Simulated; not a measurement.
# From PBE to G0W0: PtS2 (1T monolayer), part 2 of 2

How far does one-shot GW move the PBE gap of PtS2 (1T monolayer)?

PBE, then G0W0 on it, plane waves, PAW. Known limits of the many-body steps: finite bands, screening cutoff and k mesh; no spin-orbit coupling in G0W0; no spin polarisation; screening cutoff under 40 eV in some runs.

So far. Step 2 (The PBE band structure): Over mesh and path the gap is 1.820 eV, from k = (0.150, 0.000, 0.000) to k = (0.250, 0.000, 0.000). The least direct gap found is 1.941 eV, at k = (0.200, 0.000, 0.000). On the 6×6×1 mesh alone the same run gives 2.082 eV, so that mesh misses an edge of PBE: 2.082 − 1.820 = +0.262 eV. The program's warnings for this run: xc potential rough in thin density.

**4. Spin-orbit coupling**

This run has two-component orbitals with spin-orbit coupling.

This step: DFT, PBE with spin-orbit coupling, plane waves, PAW.

Input file input.yaml:

```yaml
crystal:
  lattice:
    - [3.5414133322, 0.0, 0.0]
    - [-1.7707066661, 3.066953911, 0.0]
    - [0.0, 0.0, 28.2]
  atoms:
    - { symbol: Pt, position: [0.0, 0.0, 0.5] }
    - { symbol: S, position: [0.3333333333, 0.6666666667, 0.5440360165] }
    - { symbol: S, position: [0.6666666667, 0.3333333333, 0.4559639835] }
  periodic: [true, true, false]
kpoints:
  mp_grid: { grid: [6, 6, 1] }
  band_path:
    path:
      - [0.0, 0.0, 0.0]
      - [0.5, 0.0, 0.0]
      - [0.3333333333, 0.3333333333, 0.0]
      - [0.15, 0.0, 0.0]
      - [0.25, 0.0, 0.0]
      - [0.2, 0.0, 0.0]
    npoints: 1
hamiltonian:
  xc: pbe
scf:
  occupations: { method: fixed }
  n_extra_bands: 10
magnetization:
  noncollinear: true
  spin_orbit: true
output:
  eigenvalues: true
  write_density: true
  write_potential: true
  elf: true
  volumetric_format: npy
```

Started as:

```bash
> dft run input.yaml --threads 4 --pin off --max-ram 17510MiB --backend cpu --events-out ev --progress --plain --runs-dir out
```

Numbers of over 12 decimals in the logs are rounded to 6 here.

Output:

```text
[...]
non-collinear run that drives no moment, with spin-orbit: no starting moment large enough to seed its density (crystal.atoms[].spin), no starting occupations that ask for one, no magnetisation constraint and no magnetic field, so the semilocal B_xc is pinned to zero
Crystal: 3 atoms, lattice volume = 306.290 Å³
Basis set: ecut = 420 eV, 5945 PW (Γ)
Bands: 40, of which v1, the nominal top of the filled ones, is band 30 counted from 1 (29 counted from 0)
Symmetry: 12 space group operations + 12 with time reversal
[...]
k-points: 7 of 36
Projection manifold: j_resolved (fully-relativistic pseudo-atomic orbitals)
[...]
SCF iter   1: F=—  HF=-14364.256775 eV  |F-HF|=—  |Δ(HF+E_count)|=         —  Δρ=4.48e-2  dr2=7.23e0  dr2_m=0.00e0 (ungated)  ethr=3.10e-3  |M|=0.00e0 ∫|m|=0.00e0 μB  |m|>n=0.0e0 m-floor=0.0e0 τ_xc=0.0e0  β_m=0.30  ⟨swp⟩=7.1  Hψ=742  notcnv=0  defer=42
[...]
SCF iter   9: F=-14362.899735 eV  HF=-14362.899735 eV  |F-HF|=1.10e-9  |Δ(HF+E_count)|=   1.84e-8  Δρ=5.27e-7  dr2=1.55e-9  dr2_m=0.00e0 (ungated)  ethr=3.33e-10  |M|=0.00e0 ∫|m|=0.00e0 μB  |m|>n=0.0e0 m-floor=0.0e0 τ_xc=0.0e0  ⟨swp⟩=30.1  Hψ=1266  notcnv=0
SCF 1 converged in 9 iterations: F = -14362.899735 eV  dr2 = 1.55e-9
[...]
SCF converged after 9 iterations
Magnetization: |M| = 0.0000 μB,  M = (+0.0000, +0.0000, +0.0000) μB
Absolute magnetization: 0.0000 μB (∫|m|)
  site 0: m = (+0.0000, +0.0000, +0.0000) μB, |m| = 0.0000 μB  (R = 0.99 Å)
  site 1: m = (+0.0000, +0.0000, +0.0000) μB, |m| = 0.0000 μB  (R = 0.99 Å)
  site 2: m = (+0.0000, +0.0000, +0.0000) μB, |m| = 0.0000 μB  (R = 0.99 Å)
Free energy (F): -14362.899735 eV
[...]
Internal energy: -14362.899735 eV  (E = F + TS)
E sigma→0 (E₀):  -14362.899735 eV
Fermi energy:    -6.290157 eV
[...]
--- Band table (eV; the first three rows and the last of 7) ---
  k-point 0: bands = [... 26 lower, -6.7215, -6.7215, -6.5085, -6.5085, -3.2293, -3.2293, -2.9747, -2.9747, ... 6 higher]
  k-point 1: bands = [... 26 lower, -6.5746, -6.5746, -6.2902, -6.2902, -4.2699, -4.2699, -3.4267, -3.4267, ... 6 higher]
  k-point 2: bands = [... 26 lower, -7.1596, -7.1596, -6.6982, -6.6982, -4.1308, -4.1308, -3.4676, -3.4676, ... 6 higher]
  k-point 6: bands = [... 26 lower, -7.1375, -7.1375, -6.9400, -6.9400, -4.1938, -4.1938, -4.1024, -4.1024, ... 6 higher]
  ° read free of the cell's end (the report's vacuum.weakly_bound_levels)
```

Run time: 9.9 s. Hardware: 4 threads of Arm Neoverse V1, shared host; peak memory 1.1 GiB.

Numbers from this step:

* gap: 1.781 eV
* valence top at: k = (0.150, 0.000, 0.000)
* conduction bottom at: k = (0.250, 0.000, 0.000)
* least direct gap: 1.861 eV
* cell height: 28.20 Å
* thickness between outer atoms: 2.484 Å
* ionisation potential (top face): 6.290 eV
* electron affinity (top face): 4.509 eV

Over mesh and listed points the gap is 1.781 eV, from k = (0.150, 0.000, 0.000) to k = (0.250, 0.000, 0.000). The least direct gap found is 1.861 eV, at k = (0.200, 0.000, 0.000). On the 6×6×1 mesh alone the same run gives 2.020 eV, so that mesh misses an edge of PBE+SOC: 2.020 − 1.781 = +0.239 eV. PBE+SOC against PBE: 1.781 − 1.820 = −0.039 eV, with the same mesh, set of files (read in its fully relativistic form for the spin-orbit run) and cutoff, and both edges at the same k points. The spin-orbit run sees mesh and listed points alone, so its gap is an upper bound: the coupling can move an edge off these points, and the change over the zone, its sign included where it is small, is not known. The program's warnings for this run: xc potential rough in thin density.

**5. Side by side**

Each gap is the least one over the points named; times are wall times on shared hosts, not benchmarks. A G0W0 time includes the run's own self-consistent start. Runs with listed points see these and the mesh alone, so an edge that moves elsewhere is missed. Rows marked * are further runs, not shown as steps, whose inputs differ from the G0W0 step on the same start in the columns given; solver thresholds can differ too.

```csv
level,mesh,"files, cutoff","bands summed, screening",points,gap (eV),valence top,conduction bottom,least direct gap (eV),time
PBE,6×6×1,"soft_2 PAW, 420 eV",-,mesh and path,1.820,"(0.150, 0.000, 0.000)","(0.250, 0.000, 0.000)",1.941,2.8 s
PBE+SOC,6×6×1,"soft_2 PAW, 420 eV",-,mesh and listed points,1.781,"(0.150, 0.000, 0.000)","(0.250, 0.000, 0.000)",1.861,9.9 s
G0W0@PBE*,6×6×1,"soft_2 PAW, 420 eV","129, 30 eV",6 of 7 irreducible mesh points,3.087,"(0.167, 0.167, 0.000)","(0.000, 0.167, 0.000)",3.123,15 s
G0W0@PBE,6×6×1,"soft_2 PAW, 420 eV","298, 55 eV",6 of 7 irreducible mesh points,3.106,"(0.167, 0.167, 0.000)","(0.000, 0.167, 0.000)",3.121,56 s
```

**6. What came out**

* PBE gap over mesh and path: 1.820 eV, from k = (0.150, 0.000, 0.000) to k = (0.250, 0.000, 0.000)
* G0W0@PBE gap over 6 of 7 irreducible mesh points: 3.106 eV, from k = (0.167, 0.167, 0.000) to k = (0.000, 0.167, 0.000)
* PBE+SOC gap over mesh and listed points: 1.781 eV
* GW settings: 6×6×1 mesh, 283 empty bands, screening to 55 eV
* known limits: finite bands, screening cutoff and k mesh; no spin-orbit coupling in G0W0; no spin polarisation; screening cutoff under 40 eV in some runs

In words: Over 6 of 7 irreducible mesh points the G0W0 gap is 3.106 eV, from k = (0.167, 0.167, 0.000) to k = (0.000, 0.167, 0.000). The PBE gap of this run on the mesh is 2.082 eV. The two states that bound the G0W0 gap lie that far apart at the start, so the correction of the gap is 3.106 − 2.082 = +1.024 eV. The valence state moves by −6.586 − (−6.363) = −0.223 eV and the conduction state by −3.479 − (−4.280) = +0.801 eV, on the run's own scale; with 129 bands the edge states move by +0.012 and +1.017 eV, so the split between the edges depends on the bands and cutoff. Over mesh and path, PBE puts the valence top at k = (0.150, 0.000, 0.000) and conduction bottom at k = (0.250, 0.000, 0.000), where no G0W0 correction was computed. The G0W0 gap over the whole zone is therefore not known from this run; at its settings it can only be equal to or under the 3.106 eV found, and no correction is carried over from another point. For the start itself the gap is 1.820 eV over mesh and path and 2.082 eV on the mesh of the G0W0 run. From 129 bands and 30 eV to 298 bands and 55 eV the gap moves by 3.106 − 3.087 = +0.019 eV; bands and screening cutoff rise together, so their parts are not told apart. Two runs can't test a law of convergence, so the limit is not known. PBE+SOC against PBE: 1.781 − 1.820 = −0.039 eV, with the same mesh, set of files (read in its fully relativistic form for the spin-orbit run) and cutoff, and both edges at the same k points. The spin-orbit run sees mesh and listed points alone, so its gap is an upper bound: the coupling can move an edge off these points, and the change over the zone, its sign included where it is small, is not known. What spin-orbit coupling does to the G0W0 levels was not computed, so no sum with the G0W0 gap is formed. The G0W0 runs are scalar-relativistic. The runs have no spin polarisation, and the cell holds Pt; whether a magnetic state lies lower is not shown here. Where d states form a band edge, one-shot GW is known to depend on its start; the orbital character of the edges was not analysed here. No pair of G0W0 runs that differ in the mesh alone is shown (6×6×1 is a supercell whose nearest images lie 21 Å apart), so the error from the mesh is not known here. G0W0 is shown with one set of atomic data (soft_2 PAW), so the error from the files is not known here. A screening cutoff under 40 eV is crude: G0W0@PBE with 129 bands at 30 eV.

[Paths, hosts, dates, memory and timing lines, banners, echoed tables and standing remarks are left out of the program output.]

[Logs are printed without paths, hosts, clocks, repeated set-up lines and the standing remarks that a program may print on its own settings, such as how far it seeks lower states.]

[Runs of the session that timed out or met a known fault of the program may be left out.]

[Cells called generated may have been cut or substituted from an entry of the Crystallography Open Database or the Materials Project.]

[Hosts, paths, dates, database ids (printed as entryN), source tags and the programs' standing remarks are cut or masked in the printed files.]
